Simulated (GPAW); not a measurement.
# Near-edge structure at the O K edge of La2O3 (P-3m1), part 3 of 4

How do site, polarisation and core hole shape the O K edge of La2O3 (P-3m1)?

GPAW 26.7.0; X-ray absorption from dipole matrix elements to empty bands, plane-wave PAW LDA.

So far. Step 4 (Spectrum without a core hole, O atom 4): Main maxima below 24 eV (height): 0.6 eV (1.06), 2.2 eV (1.73), 5.9 eV (2.82) and 12.1 eV (0.98). 

## (6) Spectrum with FCH, O atom 3

The holes are 6.8 Å apart. In GPAW the data set carries the hole's charge, so charge=0 means a charged cell and charge=-1 a neutral one. The excited electron is left out and a uniform background balances the charge. After the field has converged, empty bands are computed with the density fixed and the dipole matrix elements are summed.

File xas.py:

```python
import numpy as np
from ase import Atoms
from ase.parallel import parprint, paropen
from gpaw import GPAW, PW, FermiDirac, Mixer, MixerDif, setup_paths
from gpaw.test import gen
setup_paths.insert(0, '.')
gen('O', name='fch1s', xcname='LDA', corehole=(1, 0, 1), write_xml=True)
from gpaw.mpi import world
world.barrier()

atoms = Atoms('La6O9',
    cell=[[-5.89616682, 3.4041535, 0],
     [-5.89616682, -3.4041535, 0],
     [3.93077788, 0, 6.11195352]],
    scaled_positions=[[0.41541189, 0.74874523, 0.24623568],
     [0.74874523, 0.08207856, 0.24623568],
     [0.08207856, 0.41541189, 0.24623568],
     [0.25125477, 0.91792144, 0.75376432],
     [0.58458811, 0.25125477, 0.75376432],
     [0.91792144, 0.58458811, 0.75376432],
     [0, 0, 0],
     [0.33333333, 0.33333333, 0],
     [0.66666667, 0.66666667, 0],
     [0.54863022, 0.88196355, 0.64589065],
     [0.88196355, 0.21529688, 0.64589065],
     [0.21529688, 0.54863022, 0.64589065],
     [0.11803645, 0.78470312, 0.35410935],
     [0.45136978, 0.11803645, 0.35410935],
     [0.78470312, 0.45136978, 0.35410935]],
    pbc=True)
atoms.calc = calc = GPAW(legacy_gpaw=True, mode=PW(500), xc='LDA', setups={6: 'fch1s'},
    kpts={'size': (3, 3, 3), 'gamma': True}, occupations=FermiDirac(0.02),
    charge=0, mixer=Mixer(0.1, 5, 50), maxiter=150,
    convergence={'density': 0.0001}, txt='scf.txt')
energy = atoms.get_potential_energy() + calc.get_reference_energy()
ef = calc.get_fermi_level()
out = dict(energy=energy, fermi=ef, forces=atoms.get_forces().tolist())
parprint(f'all-electron energy {energy:.4f} eV, Fermi level {ef:.4f} eV')
ev = np.array([[calc.get_eigenvalues(k, s) for k in range(len(calc.get_ibz_k_points()))] for s in range(calc.get_number_of_spins())])
out['homo'], out['lumo'], out['counts'] = ev[ev < ef].max(), ev[ev > ef].min(), sorted(set((ev < ef).sum((0, 2)).tolist()))
out['filled'] = (ev[:, 0] < ef).sum(1).tolist()

from ase.units import Ha
from gpaw.xas import dipole_matrix_elements
nb = int(calc.get_number_of_electrons() / 2) + 179
top, nb = nb, nb + 8 + nb // 12
nscf = calc.fixed_density(kpts={'size': (4, 4, 4), 'gamma': True}, nbands=nb,
    convergence={'bands': top, 'eigenstates': 1e-5}, maxiter=60, txt='nscf.txt')
cell = atoms.cell.array
ops = [cell.T @ U.T @ np.linalg.inv(cell.T) for U in nscf.wfs.kd.symmetry.op_scc]
filled = [60]  # bands filled in the ground state, by spin
E = np.arange(-6, 34, 0.1)
fwhm = np.interp(E, [4, 25], [0.9, 3.5])
Y, X, zero, highest = 0, 0, 1e9, 1e9
for spin in range(nscf.get_number_of_spins()):
    wfs = nscf.wfs
    A = dipole_matrix_elements(wfs.setups[6])
    eps = np.zeros((wfs.kd.nibzkpts, nb))
    d = np.zeros((3, A.shape[1], wfs.kd.nibzkpts, nb), complex)
    for kpt in wfs.kpt_u:
        if kpt.s == spin and 6 in kpt.P_ani:
            eps[kpt.k] = kpt.eps_n * Ha
            d[:, :, kpt.k] = (kpt.weight * wfs.nspins / 2) ** 0.5 * np.inner(A, kpt.P_ani[6])
    world.sum(eps)
    world.sum(d)
    T = np.einsum('amkn,bmkn->abkn', d, d.conj()).real
    T = sum(np.einsum('ai,ijkn,bj->abkn', R, T, R) for R in ops) / len(ops)
    empty = np.ones_like(eps, bool) & (np.arange(nb) >= filled[spin])
    zero, highest = min(zero, eps[empty].min()), min(highest, eps[:, top - 1].min())
    lines = [(eps, T, empty)] if spin == 0 else lines + [(eps, T, empty)]
for eps, T, empty in lines:
    f = np.einsum('aakn->akn', T).reshape(3, -1)
    x = eps.ravel() - zero
    w = np.interp(x, E, fwhm) / 2.35482
    g = np.exp(-0.5 * ((E[:, None] - x) / w) ** 2) / (w * (2 * np.pi) ** 0.5)
    Y = Y + (f * empty.ravel()) @ g.T
    X = X + (f * ~empty.ravel()) @ g.T
out.update(E=E.round(2).tolist(), xas=Y.tolist(), xes=X.tolist(), zero=zero, valid=highest - zero, nk=len(eps), nb=nb)
for i in range(0, len(E), 10):
    parprint(f'{E[i]:7.2f}', *(f'{v:10.3e}' for v in Y[:, i]))
import json
with paropen('out.json', 'w') as f:
    json.dump(out, f)
```

The run is started by

```console
$ OMP_NUM_THREADS=1 mpirun -n 4 gpaw python xas.py
```

Numbers of over 12 decimals in the logs are rounded to 6 here.

Log:

```text
Input parameters:
  convergence: {density: 0.0001}
  kpts: {gamma: True,
         size: (3, 3, 3)}
  maxiter: 150
  mixer: {backend: pulay,
          beta: 0.1,
          method: separate,
          nmaxold: 5,
          weight: 50}
  mode: {ecut: 500.0,
         name: pw}
  occupations: {fixmagmom: False,
                name: fermi-dirac,
                width: 0.02}
  setups: {6: fch1s}

Initialize ...

[... PAW data sets ...]

Reference energy: -1403332.243355  # eV

Spin-paired calculation

[... convergence settings ...]
Symmetries present (total): 2
  [... symmetry matrices ...]

27 k-points: 3 x 3 x 3 Monkhorst-Pack grid
14 k-points in the irreducible part of the Brillouin zone
       k-points in crystal coordinates                weights
   0:     0.00000000    0.00000000    0.00000000          1/27
   1:     0.00000000    0.00000000    0.33333333          2/27
   2:     0.00000000    0.33333333   -0.33333333          2/27
   3:     0.00000000    0.33333333    0.00000000          2/27
   4:     0.00000000    0.33333333    0.33333333          2/27
   5:     0.33333333   -0.33333333   -0.33333333          2/27
   6:     0.33333333   -0.33333333    0.00000000          2/27
   7:     0.33333333   -0.33333333    0.33333333          2/27
   8:     0.33333333    0.00000000   -0.33333333          2/27
   9:     0.33333333    0.00000000    0.00000000          2/27
          ...
  13:     0.33333333    0.33333333    0.33333333          2/27

Wave functions: Plane wave expansion
  Cutoff energy: 500.000 eV
  Number of coefficients (min, max): 6219, 6244
  Pulay-stress correction: 0.000000 eV/Ang^3 (de/decut=0.000000)
  Using FFTW library
  Wavefunction extrapolation:
    Improved wavefunction reuse through dual PAW basis

Occupation numbers: Fermi-Dirac:
  width: 0.0200  # eV

Eigensolver
   Davidson(niter=2)

Densities:
  Coarse grid: 36*36*40 grid
  Fine grid: 72*72*80 grid
  Total Charge: 1.000000

Density mixing:
  Method: separate
  Backend: pulay
  Linear mixing parameter: 0.1
  old densities: 5
  Width of damping distribution: 1.1
  Damping of long wavelength oscillations: 50

[... Hamiltonian set-up ...]
Number of atoms: 15
Number of atomic orbitals: 156
Number of bands in calculation: 76
Number of valence electrons: 120
Bands to converge: occupied

... initialized

Initializing position-dependent things.

Density initialized from atomic densities
Creating initial wave functions:
  76 bands from LCAO basis set

              La       La
                   O
                 La
             O        O
              O    La  O

             La  O    La
        O         O         O

Atomic positions and initial magnetic moments

Positions:
   0 La    -5.896167   -1.134718    1.504981    ( 0.0000,  0.0000,  0.0000)
   1 La    -3.930778    2.269436    1.504981    ( 0.0000,  0.0000,  0.0000)
   2 La    -1.965389   -1.134718    1.504981    ( 0.0000,  0.0000,  0.0000)
   3 La    -3.930778   -2.269436    4.606972    ( 0.0000,  0.0000,  0.0000)
   4 La    -1.965389    1.134718    4.606972    ( 0.0000,  0.0000,  0.0000)
   5 La    -5.896167    1.134718    4.606972    ( 0.0000,  0.0000,  0.0000)
   6 O      0.000000    0.000000    0.000000    ( 0.0000,  0.0000,  0.0000)
[...]
12 O     -3.930778   -2.269436    2.164300    ( 0.0000,  0.0000,  0.0000)
  13 O     -1.965389    1.134718    2.164300    ( 0.0000,  0.0000,  0.0000)
  14 O     -5.896167    1.134718    2.164300    ( 0.0000,  0.0000,  0.0000)

Unit cell:
           periodic     x           y           z      points  spacing
  1. axis:    yes   -5.896167    3.404154    0.000000    36     0.1559
  2. axis:    yes   -5.896167   -3.404154    0.000000    36     0.1559
  3. axis:    yes    3.930778    0.000000    6.111954    40     0.1528

  Lengths:   6.808307   6.808307   7.266842
  Angles:  117.933742 117.933742  60.000000

Effective grid spacing dv^(1/3) = 0.1679

iter:   1  -183.085337
iter:   2  -172.451189   +0.21  -0.85
iter:   3  -160.923412   +0.93  -0.95
iter:   4  -161.822692   +0.22  -1.34
iter:   5  -163.154826   +0.05  -1.41
iter:   6  -161.849027   -0.15  -1.48
iter:   7  -162.067784   -0.75  -1.94
iter:   8  -162.394306   -0.17  -1.85
[...]
iter:  13  -161.912094   -0.86  -1.64
iter:  14  -161.844561   -0.40  -1.95
iter:  15  -161.871219   -1.31  -2.23
iter:  16  -161.885881c  -1.66  -2.47
iter:  17  -161.891850c  -1.91  -2.62
iter:  18  -161.896155c  -2.03  -2.71
iter:  19  -161.891962c  -2.77  -2.70
iter:  20  -161.913202c  -1.51  -2.84
iter:  21  -161.893017c  -2.49  -2.55
iter:  22  -161.891065c  -2.47  -2.94
[...]
iter:  26  -161.891435c  -4.50  -3.80
iter:  27  -161.891477c  -4.56  -4.00c
iter:  28  -161.891428c  -4.19  -3.81
iter:  29  -161.891431c  -4.93  -4.25c
iter:  30  -161.891459c  -4.67  -4.42c
iter:  31  -161.891431c  -5.30  -3.98
iter:  32  -161.891432c  -5.19  -4.50c
iter:  33  -161.891433c  -5.89  -4.86c
iter:  34  -161.891433c  -5.87  -5.04c
iter:  35  -161.891433c  -6.36  -4.92c
iter:  36  -161.891433c  -6.66  -4.94c
iter:  37  -161.891433c  -6.96  -4.86c
iter:  38  -161.891434c  -6.93  -4.86c
iter:  39  -161.891434c  -7.42c -4.74c

Converged after 39 iterations.

Dipole moment: (-0.000000, -0.000000, -0.000000) |e|*Ang

Energy contributions relative to reference atoms: (reference = -1403332.243355)

Kinetic:       +104.629738
Potential:     -125.426529
External:        +0.000000
XC:            -138.181915
Entropy (-ST):   -0.000000
Local:           -2.912727
SIC:             +0.000000
--------------------------
Free energy:   -161.891434
Extrapolated:  -161.891434

Showing only first 2 kpts
 Kpt  Band  Eigenvalues  Occupancy
  0    58      7.62986    2.00000
  0    59      7.67565    2.00000
  0    60     11.74737    0.00000
  0    61     11.75320    0.00000

  1    58      7.61593    2.00000
  1    59      7.71095    2.00000
  1    60     11.52220    0.00000
[...]
Fermi level: 8.93176

Gap: 3.794 eV
Transition (v -> c):
  (s=0, k=2, n=59, [0.00, 0.33, -0.33]) -> (s=0, k=1, n=60, [0.00, 0.00, 0.33])
Direct/indirect transitions are different
Direct gap: 3.811 eV
Transition at: (s=0, k=1, n=59, [0.00, 0.00, 0.33])

Forces in eV/Ang:
  0 La    0.00530    1.10968    0.75093
  1 La    0.95841   -0.55945    0.75104
  2 La   -0.96367   -0.55028    0.75103
  3 La   -0.95841    0.55945   -0.75104
  4 La   -0.00530   -1.10968   -0.75093
  5 La    0.96367    0.55028   -0.75103
  6 O     0.00000    0.00000    0.00000
[...]
12 O    -0.09729   -0.05368   -0.22306
 13 O     0.09532   -0.05757   -0.22306
 14 O     0.00237    0.11119   -0.22306
Scalar-relativistic atomic LDA calculation for O (Oxygen, Z=8)
Core hole in 1s state (1s occupation: 1.0)
300 radial gridpoints.
|------------------------------------------------|
|------------------------------------------------|
[... the atom generator's iteration count ...]

Energy contributions:
-------------------------
Kinetic:      +54.046737
XC:            -5.876031
Potential:   -102.458324
-------------------------
Total:        -54.287618

state      eigenvalue         ekin         rmax
-----------------------------------------------
1s^1.0 :   -21.731873    30.611423        0.127
2s^2.0 :    -1.594915     4.066245        0.801
2p^4.0 :    -1.067100     3.825706        0.682
-----------------------------------------------
(units: Bohr and Hartree)

Generating PAW setup
Kinetic energy of the core from tauc = 30.636371
Cutoffs:
rc(s)=1.300
rc(p)=1.130
rc(d)=1.170
rc(vbar)=1.300
rc(comp)=1.260
rc(nct)=1.300

Kinetic energy of the core states: 30.611423
Charge: 1.0
Core electrons: 1.0
Valence electrons: 6.0
Pseudo-core charge: 0.000198
Shape function alpha=6.299
Pseudo-electron charge 5.280306
state    eigenvalue         norm
--------------------------------
2s(2) :    -1.594915     1.065643
*s    :    -0.594915
2p(4) :    -1.067100     0.787205
*p    :    -0.067100
*d    :     0.000000
--------------------------------

Diagonalizing with gridspacing h=0.050

state   all-electron     PAW
-------------------------------
2s:      -1.594915    -1.596334
2p:      -1.067100    -1.073375
*d:                   -0.060686
*f:                   -0.013559
-------------------------------
all-electron energy -1403494.1348 eV, Fermi level 8.9318 eV
[...]
31.00  3.940e-05  3.938e-05  5.632e-05
  32.00  4.036e-05  4.029e-05  5.601e-05
  33.00  4.113e-05  4.092e-05  5.241e-05
```

Run time: 19 min. Hardware: 4 MPI ranks of Arm Neoverse N1, shared host; peak memory 0.85 GiB.

The O K spectrum, O atom 3, full core hole (charged cell) (energy from the lowest empty level; intensity scaled to a mean of 1 over the first 20 eV; polarised curves are means over the symmetry-equivalent atoms):

```
E (eV)  isotropic  ε ⊥ c  ε ∥ c
  -2.0       0.00   0.00   0.00
  -1.5       0.00   0.00   0.00
  -1.0       0.00   0.00   0.00
  -0.5       0.02   0.02   0.02
   0.0       0.19   0.21   0.16
   0.5       0.91   1.08   0.56
   1.0       2.29   2.57   1.75
   1.5       3.07   3.01   3.19
   2.0       2.33   2.43   2.13
   2.5       1.59   1.99   0.81
   3.0       1.16   1.18   1.12
   3.5       1.06   0.58   2.02
   4.0       0.95   0.41   2.05
   4.5       1.14   0.66   2.10
   5.0       1.43   1.04   2.21
   5.5       1.67   1.66   1.69
   6.0       1.86   2.42   0.74
   6.5       1.58   2.23   0.27
   7.0       0.91   1.28   0.17
   7.5       0.55   0.74   0.15
   8.0       0.48   0.63   0.20
   8.5       0.55   0.64   0.36
   9.0       0.67   0.68   0.65
   9.5       0.73   0.62   0.95
  10.0       0.67   0.50   1.02
  10.5       0.56   0.42   0.85
  11.0       0.48   0.39   0.67
  11.5       0.46   0.39   0.62
  12.0       0.50   0.41   0.67
  12.5       0.56   0.45   0.77
  13.0       0.63   0.50   0.90
  13.5       0.70   0.55   1.02
  14.0       0.76   0.60   1.08
  14.5       0.79   0.66   1.06
  15.0       0.81   0.73   0.96
  15.5       0.81   0.80   0.83
  16.0       0.80   0.85   0.70
  16.5       0.78   0.86   0.60
  17.0       0.76   0.87   0.55
  17.5       0.78   0.90   0.53
  18.0       0.82   0.96   0.53
  18.5       0.86   1.02   0.54
  19.0       0.91   1.07   0.58
  19.5       0.93   1.08   0.64
  20.0       0.95   1.07   0.72
  20.5       0.97   1.04   0.82
  21.0       0.99   1.03   0.92
  21.5       1.02   1.02   1.01
  22.0       1.04   1.02   1.09
  22.5       1.07   1.03   1.16
  23.0       1.09   1.03   1.22
  23.5       1.10   1.03   1.25
  24.0       1.09   1.02   1.23
  24.5       1.07   1.01   1.18
  25.0       1.03   1.00   1.10
  25.5       0.99   0.99   1.01
  26.0       0.95   0.96   0.92
  26.5       0.91   0.93   0.86
  27.0       0.86   0.88   0.81
  27.5       0.81   0.82   0.79
  28.0       0.77   0.76   0.78
  28.5       0.73   0.71   0.78
```

Main maxima below 24 eV (height): 1.5 eV (3.07), 6.0 eV (1.86), 9.5 eV (0.73) and 23.5 eV (1.10). 

The hole costs E(hole) − E(ground) = 523.16 eV, and the lowest empty level of the hole cell on the spectrum's mesh lies at 11.45 eV, which puts the zero at 534.61 eV. One term is added: -8.83 eV, since the hole is spin-paired here and a spin-polarised one costs that much less in the free atom (computed apart). The photon energy is then 525.78 eV. The functional and the charged cell's background leave an error in such absolute values: in the free atom LDA prices this hole 4.1 eV below PBE (computed apart), and PBE is itself good to a few eV.

## (7) Spectrum with FCH, O atom 4

The holes are 6.8 Å apart. The excited electron is left out and a uniform background balances the charge. After the field has converged, empty bands are computed with the density fixed and the dipole matrix elements are summed.

xas.py: that of step 6 with these lines changed.

```diff
@@ -30,3 +30,3 @@
     pbc=True)
-atoms.calc = calc = GPAW(legacy_gpaw=True, mode=PW(500), xc='LDA', setups={6: 'fch1s'},
+atoms.calc = calc = GPAW(legacy_gpaw=True, mode=PW(500), xc='LDA', setups={9: 'fch1s'},
     kpts={'size': (3, 3, 3), 'gamma': True}, occupations=FermiDirac(0.02),
@@ -56,3 +56,3 @@
     wfs = nscf.wfs
-    A = dipole_matrix_elements(wfs.setups[6])
+    A = dipole_matrix_elements(wfs.setups[9])
     eps = np.zeros((wfs.kd.nibzkpts, nb))
@@ -60,5 +60,5 @@
     for kpt in wfs.kpt_u:
-        if kpt.s == spin and 6 in kpt.P_ani:
+        if kpt.s == spin and 9 in kpt.P_ani:
             eps[kpt.k] = kpt.eps_n * Ha
-            d[:, :, kpt.k] = (kpt.weight * wfs.nspins / 2) ** 0.5 * np.inner(A, kpt.P_ani[6])
+            d[:, :, kpt.k] = (kpt.weight * wfs.nspins / 2) ** 0.5 * np.inner(A, kpt.P_ani[9])
     world.sum(eps)
```

Log:

```text
Input parameters:
  convergence: {density: 0.0001}
  kpts: {gamma: True,
         size: (3, 3, 3)}
  maxiter: 150
  mixer: {backend: pulay,
          beta: 0.1,
          method: separate,
          nmaxold: 5,
          weight: 50}
  mode: {ecut: 500.0,
         name: pw}
  occupations: {fixmagmom: False,
                name: fermi-dirac,
                width: 0.02}
  setups: {9: fch1s}

Initialize ...

[...]
*p    :    -0.067100
*d    :     0.000000
--------------------------------

Diagonalizing with gridspacing h=0.050

state   all-electron     PAW
-------------------------------
2s:      -1.594915    -1.596334
2p:      -1.067100    -1.073375
*d:                   -0.060686
*f:                   -0.013559
-------------------------------
all-electron energy -1403493.7583 eV, Fermi level 9.0125 eV
[...]
32.00  6.856e-05  6.856e-05  7.727e-05
  33.00  5.987e-05  5.982e-05  8.279e-05
[key lines of the parts left out:]
Converged after 50 iterations.
Dipole moment: (-0.059838, -0.097446, 0.262272) |e|*Ang
Free energy:   -161.514964
Fermi level: 9.01248
```

It took 20 min on 4 MPI ranks; peak memory 0.85 GiB; 79 min of CPU time.

The O K spectrum, O atom 4, full core hole (charged cell) (energy from the lowest empty level; intensity scaled to a mean of 1 over the first 20 eV; polarised curves are means over the symmetry-equivalent atoms):

```
E (eV)  isotropic  ε ⊥ c  ε ∥ c
 -2.00       0.00   0.00   0.00
 -1.25       0.00   0.00   0.00
 -0.50       0.14   0.15   0.13
  0.25       1.24   1.15   1.42
  1.00       1.36   1.10   1.88
  1.75       1.81   1.73   1.98
  2.50       1.27   1.04   1.73
  3.25       1.15   1.14   1.18
  4.00       1.16   1.12   1.23
  4.75       1.96   2.13   1.62
  5.50       2.69   3.26   1.56
  6.25       1.27   1.47   0.89
  7.00       0.64   0.68   0.56
  7.75       0.44   0.33   0.66
  8.50       0.41   0.32   0.58
  9.25       0.56   0.56   0.57
 10.00       0.77   0.80   0.71
 10.75       0.90   0.87   0.95
 11.50       1.04   0.95   1.21
 12.25       1.03   0.94   1.23
 13.00       0.89   0.78   1.11
 13.75       0.78   0.68   0.97
 14.50       0.73   0.70   0.77
 15.25       0.70   0.77   0.57
 16.00       0.69   0.82   0.45
 16.75       0.69   0.82   0.41
 17.50       0.68   0.81   0.43
 18.25       0.68   0.79   0.46
 19.00       0.69   0.78   0.52
 19.75       0.71   0.75   0.63
 20.50       0.73   0.69   0.81
 21.25       0.75   0.63   0.98
 22.00       0.77   0.60   1.11
 22.75       0.79   0.61   1.16
 23.50       0.82   0.66   1.14
 24.25       0.85   0.74   1.08
 25.00       0.89   0.83   1.01
 25.75       0.92   0.91   0.94
 26.50       0.93   0.97   0.87
 27.25       0.93   1.00   0.80
 28.00       0.94   1.04   0.74
```

Main maxima below 24 eV (height): 0.5 eV (1.43), 1.7 eV (1.83), 5.4 eV (2.76) and 11.9 eV (1.06). 

The hole costs E(hole) − E(ground) = 523.53 eV, and the lowest empty level of the hole cell on the spectrum's mesh lies at 11.36 eV, which puts the zero at 534.89 eV. With the free-atom term of -8.83 eV for this edge, the photon energy is 526.06 eV.

(Continued in part 4 of 4.)

[Banner, clock and machine lines of the logs are left out without a mark of their own.]

[Logs are printed without paths, hosts, clocks, repeated set-up lines and the standing remarks that a program may print on its own settings, such as how far it seeks lower states.]

[Hosts, paths, dates, database ids (printed as entryN), source tags and the programs' standing remarks are cut or masked in the printed files.]

[Lists of maxima count a maximum above −3 eV only where it reaches 4 % of the highest in the window and stands out from its surroundings by 2 % of it (1.5 % where it reaches 55 %); shoulders and weaker maxima are passed over, and of the rest the first, up to two pre-edge ones and the few strongest are named.]
